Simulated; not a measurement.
**From contact to tunnelling in a linear Au chain**

Wanted: the passage from contact to tunnelling in a linear Au chain.

Program: an electronic-structure code. Level of theory: DFT PBE, plane waves, PAW; relaxation of a chain's period, in the first sound run; inputs show where later runs differ. Results are calculated unless marked as measured.

Most raw output is cut from this account.

### Step 1. The starting structure

The cell holds 1 atom: 1 Au. Cell: a = 7.500 Å, b = 7.500 Å, c = 2.530 Å, α = 90.0°, β = 90.0°, γ = 90.0°. Vacuum lies along a and b. The structure's axis is c.

Structure file:

```cif
data_structure
_symmetry_space_group_name_H-M 'P 1'
_symmetry_Int_Tables_number 1
_cell_length_a 7.5000
_cell_length_b 7.5000
_cell_length_c 2.5296
_cell_angle_alpha 90.000
_cell_angle_beta 90.000
_cell_angle_gamma 90.000
_cell_volume 142.29
loop_
_atom_site_label
_atom_site_type_symbol
_atom_site_fract_x
_atom_site_fract_y
_atom_site_fract_z
_atom_site_occupancy
Au1 Au 0.50000 0.50000 0.00000 1
```

### Step 2. The relaxed wire

Band widths follow the bond lengths, so the chain is relaxed first. The atoms and the third cell vector are free; the box across stays fixed as vacuum. Moments are seeded so that a magnetic state can form if it lies lower. A Fermi-Dirac smearing is set since the result may be a metal. The pressure printed is a third of the stress's trace over the whole box, vacuum included; only the stress along the axis is relaxed.

The input, input.yaml:

```yaml
crystal:
  lattice:
    - [7.5, 0.0, 0.0]
    - [0.0, 7.5, 0.0]
    - [0.0, 0.0, 2.5296]
  atoms:
    - { symbol: Au, position: [0.5, 0.5, 0.0], spin: 0.5 }
magnetization:
  spin_polarized: true
kpoints:
  mp_grid: { grid: [1, 1, 32] }
scf:
  occupations: { method: fermi_dirac, width: 0.05 }
hamiltonian:
  xc: pbe
relax:
  cell: { fix: [a, b, alpha, beta, gamma] }
  max_steps: 60
```

Run with:

```bash
dft run input.yaml --threads 4 --pin off --max-ram 8192MiB --backend cpu --events-out ev --progress --plain --runs-dir out
```

Elapsed: 8.5 s, on 4 threads of AMD EPYC 7R13 (Zen 3), shared host; peak memory 0.45 GiB; 29 s of CPU time.

Relaxation path:

```tsv
step	energy less that of the first step (eV)	largest force component (eV/Å)	pressure (GPa)	volume (Å³)
1	0.0000	0.0000	0.34	142.29
2	-0.0103	0.0000	-0.01	144.81
3	-0.0105	0.0000	-0.05	145.20
4*	-0.0106	0.0000	-0.05	145.20
```

Relaxation steps marked * repeat the geometry before them on a plane-wave basis chosen anew for their cell, so energy and pressure can jump there.

```tsv
cell as run	before	after	change
c (Å)	2.530	2.581	+2.0 %
```

The relaxed structure:

```xyz
1
Lattice="7.5000 0.0000 0.0000 0.0000 7.5000 0.0000 0.0000 0.0000 2.5814" Properties=species:S:1:pos:R:3
Au    3.7500    3.7500    0.0000
```

This step gave:

```
energy at zero smearing    : -13147.8506 eV
cell length along the wire : 2.581 Å
```

The cell's length comes to 2.581 Å with no moment.

### Step 3. Bands of the perfect wire

This step: DFT PBE, plane waves, PAW; channels and complex bands of a perfect chain.

At the relaxed period the Bloch states of the perfect chain are found at each energy: those that move forward count the open channels, and those that decay describe how a disturbance dies away inside the wire itself. An energy step of 0.035 eV is under the 0.039 eV that the program asks for its thermal average at 300 K.

The input, input.yaml:

```yaml
crystal:
  lattice:
    - [7.5, 0.0, 0.0]
    - [0.0, 7.5, 0.0]
    - [0.0, 0.0, 2.5813612835]
  atoms:
    - { symbol: Au, position: [0.5, 0.5, 0.0] }
kpoints:
  mp_grid: { grid: [1, 1, 31] }
scf:
  occupations: { method: fermi_dirac, width: 0.05 }
hamiltonian:
  xc: pbe
output:
  transmission:
    e_range: [-2, 2]
    de: 0.035
    kmesh: [1, 1]
    reduced_basis: true
    leads: [[0, 0]]
```

Run time: 14 s. Hardware: 4 threads; peak memory 0.5 GiB; 46 s of CPU time.

This step gave:

```yaml
energy_at_zero_smearing: -13147.8522 eV
channels_at_the_energy_nearest_the_fermi_level_one_spin: 1
conductance_of_the_lead_as_this_run_defines_it: 1.406 G₀
band_gap: 0 eV
```

Open channels of the lead, one spin against energy, zero at the Fermi level:

```tsv
energy (eV)	open channels of the lead, one spin
-2.000	3
-1.895	3
-1.790	3
-1.685	3
-1.615	3
-1.510	3
-1.405	5
-1.300	5
-1.195	5
-1.090	5
-0.985	6
-0.915	6
-0.810	4
-0.705	4
-0.600	4
-0.495	4
-0.390	4
-0.285	4
-0.215	4
-0.110	3
-0.005	1
0.100	1
0.205	1
0.310	1
0.415	1
0.485	1
0.590	1
0.695	1
0.800	1
0.905	1
1.010	1
1.115	1
1.185	1
1.290	1
1.395	1
1.500	1
1.605	1
1.710	1
1.815	1
1.885	1
```

The slowest values at each energy, most degenerate partners merged, listed up to 1.5 1/Å. Im kz of the slowest decaying states against energy, zero at the Fermi level:

```tsv
energy (eV)	decay 1 (Å⁻¹)	decay 2 (Å⁻¹)	decay 3 (Å⁻¹)	decay 4 (Å⁻¹)
-2.000	0.624	0.713	0.717	1.47
-1.790	0.551	0.583	0.587	1.45
-1.615	0.427	0.432	0.480	1.44
-1.405	0.375	1.42	1.44	-
-1.195	0.219	1.40	1.43	-
-0.985	1.38	1.41	-	-
-0.810	0.258	0.259	1.36	1.39
-0.600	0.491	0.491	1.34	1.37
-0.390	0.618	0.619	1.32	1.35
-0.215	0.695	0.696	1.30	1.34
-0.005	0.0630	0.204	0.767	0.768
0.205	0.172	0.310	0.825	0.826
0.415	0.228	0.386	0.874	0.874
0.590	0.261	0.437	0.908	0.908
0.800	0.292	0.488	0.944	0.944
1.010	0.316	0.531	0.975	0.975
1.185	0.332	0.562	0.998	0.999
1.395	0.346	0.595	1.02	1.02
1.605	0.356	0.624	1.05	1.05
1.815	0.363	0.649	1.07	1.07
```

By hand: the program gives 1.9367 × 10^14 S/m² over the cell's cross-section of 56.25 Å² = 5.625 × 10^-19 m², so one cell conducts 1.089 × 10^-4 S. Divided by G0 = 2e²/h = 7.748 × 10^-5 S this is 1.41 G0, a resistance of 9.18 kΩ.

At the computed energy nearest the Fermi level there are 1 channel a spin, and the thermal average gives 1.41 G₀.

### Step 4. The open system, stretch of the bond -0.2 Å

This step: DFT PBE, plane waves, PAW; transmission of a junction in a chain.

System of this step: linear Au chain. The cell holds 12 atoms: 12 Au. Cell: a = 7.500 Å, b = 7.500 Å, c = 30.776 Å, α = 90.0°, β = 90.0°, γ = 90.0°. Vacuum lies along a and b. The structure's axis is c.

The cell is now read as a scatterer between two semi-infinite leads, named by two sites one period apart. The scattering states in its self-consistent potential are matched to the leads' states at each energy. One point across is taken, as for a wire in vacuum.

The input, input.yaml:

```yaml
crystal:
  lattice:
    - [7.5, 0.0, 0.0]
    - [0.0, 7.5, 0.0]
    - [0.0, 0.0, 30.7763354022]
  atoms:
    - { symbol: Au, position: [0.5, 0.5, 0.0] }
    - { symbol: Au, position: [0.5, 0.5, 0.083874875] }
    - { symbol: Au, position: [0.5, 0.5, 0.16774975] }
    - { symbol: Au, position: [0.5, 0.5, 0.251624625] }
    - { symbol: Au, position: [0.5, 0.5, 0.3354995] }
    - { symbol: Au, position: [0.5, 0.5, 0.419374375] }
    - { symbol: Au, position: [0.5, 0.5, 0.49675075] }
    - { symbol: Au, position: [0.5, 0.5, 0.580625625] }
    - { symbol: Au, position: [0.5, 0.5, 0.6645005] }
    - { symbol: Au, position: [0.5, 0.5, 0.748375375] }
    - { symbol: Au, position: [0.5, 0.5, 0.83225025] }
    - { symbol: Au, position: [0.5, 0.5, 0.916125125] }
kpoints:
  mp_grid: { grid: [1, 1, 4] }
scf:
  occupations: { method: fermi_dirac, width: 0.05 }
hamiltonian:
  xc: pbe
output:
  transmission:
    e_range: [-2, 2]
    de: 0.035
    kmesh: [1, 1]
    reduced_basis: true
    leads: [[11, 0]]
  dos: { projected: true, e_range: [-4, 3] }
  write_potential: true
  write_density: true
  volumetric_format: npy
```

Wall time 2.1 min (4 threads); peak memory 3.1 GiB; 7.5 min of CPU time.

Numbers from this step:

| Quantity | Value |
| --- | --- |
| energy at zero smearing | -157774.0052 eV |
| transmission at the energy nearest the Fermi level, one spin | 0.9900 |
| step of the lead's Hamiltonian | 5.2 meV |
| conductance of the lead as this run defines it | 1.504 G₀ |
| conductance of the junction | 1.475 G₀ |

The transmission, one spin by energy, zero at the Fermi level:

energy (eV), transmission, one spin and a bar from the least value:
```
   -2.000       2.60 ############
   -1.790       2.66 #############
   -1.615       2.69 #############
   -1.405       4.35 ##########################
   -1.195       4.62 ############################
   -0.985       4.86 ##############################
   -0.810       3.60 ####################
   -0.600       3.64 #####################
   -0.390       3.66 #####################
   -0.215       3.79 ######################
   -0.005       0.99 
    0.205       0.99 
    0.415       0.99 
    0.590       0.99 
    0.800       0.99 
    1.010       0.99 
    1.185       0.99 
    1.395       0.99 
    1.605       0.99 
    1.815       0.99
```

The open channels of the lead, one spin by energy, zero at the Fermi level:

energy (eV), open channels of the lead, one spin and a bar from the least value:
```
    -2.00       3.00 ############
    -1.90       3.00 ############
    -1.79       3.00 ############
    -1.69       3.00 ############
    -1.58       3.00 ############
    -1.48       3.00 ############
    -1.37       5.00 ########################
    -1.23       5.00 ########################
    -1.12       5.00 ########################
    -1.02       6.00 ##############################
    -0.92       6.00 ##############################
    -0.81       4.00 ##################
    -0.70       4.00 ##################
    -0.60       4.00 ##################
    -0.49       4.00 ##################
    -0.39       4.00 ##################
    -0.28       4.00 ##################
    -0.18       4.00 ##################
    -0.07       3.00 ############
    -0.01       1.00 
     0.07       1.00 
     0.17       1.00 
     0.28       1.00 
     0.38       1.00 
     0.48       1.00 
     0.59       1.00 
     0.69       1.00 
     0.80       1.00 
     0.91       1.00 
     1.01       1.00 
     1.11       1.00 
     1.22       1.00 
     1.36       1.00 
     1.47       1.00 
     1.57       1.00 
     1.68       1.00 
     1.78       1.00 
     1.89       1.00 
     1.99       1.00
```

Projected DOS an atom over height of the atomic layer and energy from the Fermi level. Layers: Au Au Au Au Au Au Au Au Au Au Au Au (hydrogen named only where alone); broadened by a Gaussian of 0.15 eV, since few k-points sample the long cell.

Ten even steps from '_' (0.11 states/eV) to '@' (7.86 states/eV), each cell a mean:
```
________________________
________________________
________________________
________________________
________________________
........................
------::--------::------
--------::----::--------
----====--::::--====----
%%##%%%%**++++**%%%%##%%
@@@@@@@@@@%%%%@@@@@@@@@@
########%%****%%########
--::----==****==----::--
....::..::::::::..::....
........::____::........
::::..::::____::::..::::
::::----::____::----::::
::::::............::::::
________..====..________
__________::::__________
________________________
________________________
```
Columns: height of the atomic layer (Å) from 0 to 28.2; rows upwards: energy from the Fermi level (eV) from -3.98 to 1.47.

By hand: the program gives 2.0311 × 10^14 S/m² over the cell's cross-section of 56.25 Å² = 5.625 × 10^-19 m², so one cell conducts 1.142 × 10^-4 S. Divided by G0 = 2e²/h = 7.748 × 10^-5 S this is 1.47 G0, a resistance of 8.75 kΩ.

The conductance is 1.47 G₀, with 1 channel a spin open in the lead; the transmission at the nearest energy alone would give 0.990 G₀, so T(E) varies within the thermal window. The lead alone conducts 1.50 G₀, not 1, since a band edge lies within the thermal window. The lead's Hamiltonian steps by 5.2 meV, which the program lets pass, though it counts in the error estimate. The largest term of the program's error estimate is 23 %.

### Step 5. Transmission, stretch of the bond 0.3 Å

The bond is now opened by 0.3 Å, the other bonds kept.

The cell differs from the one that the last finished run ended in (c 30.776 → 31.276 Å).

input.yaml, the sections that differ from step 4:

```yaml
crystal:
  lattice:
    - [7.5, 0.0, 0.0]
    - [0.0, 7.5, 0.0]
    - [0.0, 0.0, 31.2763354022]
  atoms:
    - { symbol: Au, position: [0.5, 0.5, 0.0] }
    - { symbol: Au, position: [0.5, 0.5, 0.082534007] }
    - { symbol: Au, position: [0.5, 0.5, 0.165068014] }
    - { symbol: Au, position: [0.5, 0.5, 0.247602021] }
    - { symbol: Au, position: [0.5, 0.5, 0.330136028] }
    - { symbol: Au, position: [0.5, 0.5, 0.412670035] }
    - { symbol: Au, position: [0.5, 0.5, 0.504795958] }
    - { symbol: Au, position: [0.5, 0.5, 0.587329965] }
    - { symbol: Au, position: [0.5, 0.5, 0.669863972] }
    - { symbol: Au, position: [0.5, 0.5, 0.752397979] }
    - { symbol: Au, position: [0.5, 0.5, 0.834931986] }
    - { symbol: Au, position: [0.5, 0.5, 0.917465993] }
# kpoints, scf, hamiltonian, output: as in step 4
```

Elapsed: 79 s, on 4 threads; peak memory 3.2 GiB; 4.8 min of CPU time.

Numbers from this step:

| Item | Value |
| --- | --- |
| energy at zero smearing | -157774.0176 eV |
| transmission at the energy nearest the Fermi level, one spin | 0.9605 |
| step of the lead's Hamiltonian | 6.3 meV |
| conductance of the lead as this run defines it | 1.331 G₀ |
| conductance of the junction | 1.253 G₀ |

The transmission, one spin by energy, zero at the Fermi level:

energy (eV), transmission, one spin and a bar from the least value:
```
   -2.000       1.98 ##########
   -1.895       2.06 ###########
   -1.790       2.12 ############
   -1.685       2.18 ############
   -1.615       2.22 #############
   -1.510       2.26 #############
   -1.405       2.29 ##############
   -1.300       2.55 ################
   -1.195       3.22 #######################
   -1.090       3.63 ###########################
   -0.985       3.70 ############################
   -0.915       3.89 ##############################
   -0.810       2.94 ####################
   -0.705       3.07 ######################
   -0.600       3.13 ######################
   -0.495       3.16 #######################
   -0.390       3.18 #######################
   -0.285       3.23 #######################
   -0.215       3.38 #########################
   -0.180       3.48 ##########################
   -0.110       2.67 #################
   -0.005       0.96 
    0.100       0.96 
    0.205       0.97 
    0.310       0.97 
    0.415       0.97 
    0.485       0.97 
    0.590       0.97 
    0.695       0.97 
    0.800       0.97 
    0.905       0.97 
    1.010       0.97 
    1.115       0.97 
    1.185       0.97 
    1.290       0.97 
    1.395       0.97 
    1.500       0.97 
    1.605       0.97 
    1.710       0.97 
    1.815       0.98 
    1.885       0.98
```

Projected DOS an atom over height of the atomic layer and energy from the Fermi level. Layers: Au Au Au Au Au Au Au Au Au Au Au Au (hydrogen named only where alone); broadened by a Gaussian of 0.15 eV, since few k-points sample the long cell.

Values in states/eV, 22 rows by 12 columns, each cell a mean:
```
0.13 0.24 0.19 0.12 0.19 0.21 0.21 0.19 0.12 0.19 0.24 0.13
0.13 0.26 0.16 0.12 0.25 0.17 0.17 0.25 0.12 0.16 0.26 0.13
0.18 0.16 0.20 0.17 0.17 0.21 0.21 0.17 0.17 0.20 0.16 0.18
0.29 0.13 0.32 0.24 0.19 0.31 0.31 0.19 0.24 0.32 0.13 0.29
0.34 0.24 0.38 0.27 0.31 0.35 0.35 0.31 0.27 0.38 0.24 0.34
1.04 1.13 1.03 1.18 0.96 0.92 0.92 0.96 1.18 1.03 1.13 1.04
2.54 2.75 2.85 3.22 2.99 2.46 2.46 2.99 3.22 2.85 2.75 2.54
3.00 2.55 2.50 3.00 3.42 3.20 3.20 3.42 3.00 2.50 2.55 3.00
3.03 3.42 2.97 2.83 4.24 4.61 4.61 4.24 2.83 2.97 3.42 3.03
6.15 6.77 6.66 6.28 7.37 8.42 8.42 7.37 6.28 6.66 6.77 6.15
7.87 7.18 8.06 7.51 6.87 8.32 8.32 6.87 7.51 8.06 7.18 7.87
6.06 5.88 5.90 6.03 4.79 4.32 4.32 4.79 6.03 5.90 5.88 6.06
2.48 2.71 2.08 2.68 1.31 2.11 2.11 1.31 2.68 2.08 2.71 2.48
1.37 1.33 1.32 1.48 0.99 2.01 2.01 0.99 1.48 1.32 1.33 1.37
1.38 1.19 1.70 0.88 1.67 1.92 1.92 1.67 0.88 1.70 1.19 1.38
1.59 1.91 1.38 1.62 2.60 1.79 1.79 2.60 1.62 1.38 1.91 1.59
2.29 2.25 2.29 3.02 2.46 1.34 1.34 2.46 3.02 2.29 2.25 2.29
1.99 1.98 1.95 1.68 0.99 0.54 0.54 0.99 1.68 1.95 1.98 1.99
0.67 0.43 0.71 0.31 0.39 0.40 0.40 0.39 0.31 0.71 0.43 0.67
0.31 0.13 0.40 0.17 0.24 0.40 0.40 0.24 0.17 0.40 0.13 0.31
0.18 0.40 0.24 0.13 0.39 0.32 0.32 0.39 0.13 0.24 0.40 0.18
0.22 0.69 0.35 0.14 0.62 0.55 0.55 0.62 0.14 0.35 0.69 0.22
```
Columns: height of the atomic layer (Å) from 0 to 28.7 (not evenly spaced); rows upwards: energy from the Fermi level (eV) from -3.98 to 1.47.

The conductance is 1.25 G₀, with 1 channel a spin open in the lead; the transmission at the nearest energy alone would give 0.960 G₀, so T(E) varies within the thermal window. The conductance is 0.85 times that of the last run that gave one. The lead's Hamiltonian steps by 6.3 meV, which the program lets pass, though it counts in the error estimate. The largest term of the program's error estimate is 36 %.

### Step 6. The open system, stretch of the bond 0.7 Å

The bond is now opened by 0.7 Å, the other bonds kept.

The cell differs from the one that the last finished run ended in (c 31.276 → 31.676 Å).

input.yaml, the sections that differ from step 5:

```yaml
crystal:
  lattice:
    - [7.5, 0.0, 0.0]
    - [0.0, 7.5, 0.0]
    - [0.0, 0.0, 31.6763354022]
  atoms:
    - { symbol: Au, position: [0.5, 0.5, 0.0] }
    - { symbol: Au, position: [0.5, 0.5, 0.08149179] }
    - { symbol: Au, position: [0.5, 0.5, 0.162983581] }
    - { symbol: Au, position: [0.5, 0.5, 0.244475371] }
    - { symbol: Au, position: [0.5, 0.5, 0.325967161] }
    - { symbol: Au, position: [0.5, 0.5, 0.407458952] }
    - { symbol: Au, position: [0.5, 0.5, 0.511049258] }
    - { symbol: Au, position: [0.5, 0.5, 0.592541048] }
    - { symbol: Au, position: [0.5, 0.5, 0.674032839] }
    - { symbol: Au, position: [0.5, 0.5, 0.755524629] }
    - { symbol: Au, position: [0.5, 0.5, 0.837016419] }
    - { symbol: Au, position: [0.5, 0.5, 0.91850821] }
# kpoints, scf, hamiltonian, output: as in step 5
```

Run time: 71 s. Hardware: 4 threads; peak memory 3.2 GiB.

The conductance is 0.902 G₀, with 1 channel a spin open in the lead. The conductance is 0.72 times that of the last run that gave one. The lead's Hamiltonian steps by 13.0 meV, which the program lets pass, though it counts in the error estimate. The largest term of the program's error estimate is 27 %.

### Step 7. The open system, stretch of the bond 1.2 Å

The bond is now opened by 1.2 Å, the other bonds kept.

The cell differs from the one that the last finished run ended in (c 31.676 → 32.176 Å).

input.yaml, the sections that differ from step 6:

```yaml
crystal:
  lattice:
    - [7.5, 0.0, 0.0]
    - [0.0, 7.5, 0.0]
    - [0.0, 0.0, 32.1763354022]
  atoms:
    - { symbol: Au, position: [0.5, 0.5, 0.0] }
    - { symbol: Au, position: [0.5, 0.5, 0.080225459] }
    - { symbol: Au, position: [0.5, 0.5, 0.160450918] }
    - { symbol: Au, position: [0.5, 0.5, 0.240676378] }
    - { symbol: Au, position: [0.5, 0.5, 0.320901837] }
    - { symbol: Au, position: [0.5, 0.5, 0.401127296] }
    - { symbol: Au, position: [0.5, 0.5, 0.518647245] }
    - { symbol: Au, position: [0.5, 0.5, 0.598872704] }
    - { symbol: Au, position: [0.5, 0.5, 0.679098163] }
    - { symbol: Au, position: [0.5, 0.5, 0.759323622] }
    - { symbol: Au, position: [0.5, 0.5, 0.839549082] }
    - { symbol: Au, position: [0.5, 0.5, 0.919774541] }
# kpoints, scf, hamiltonian, output: as in step 6
```

Run time: 65 s. Hardware: 4 threads; peak memory 3.2 GiB.

Transmission, one spin against energy, zero at the Fermi level:

```tsv
energy (eV)	transmission, one spin
-2.000	0.150
-1.790	0.172
-1.615	0.188
-1.405	0.201
-1.195	0.239
-1.055	0.288
-0.985	0.195
-0.810	0.262
-0.600	0.474
-0.390	0.548
-0.215	0.706
-0.075	0.703
-0.005	0.446
0.205	0.447
0.415	0.445
0.590	0.447
0.800	0.456
1.010	0.470
1.185	0.484
1.395	0.503
1.605	0.524
1.815	0.546
```

The conductance is 0.474 G₀, with 1 channel a spin open in the lead. The conductance is 0.53 times that of the last run that gave one. The lead's Hamiltonian steps by 19.3 meV, which the program lets pass, though it counts in the error estimate. The largest term of the program's error estimate is 14 %.

[end of part 1 of 2]

[Logs are printed without paths, hosts, clocks, repeated set-up lines and the standing remarks that a program may print on its own settings, such as how far it seeks lower states.]

[Hosts, paths, dates, database ids (printed as entryN), source tags and the programs' standing remarks are cut or masked in the printed files.]
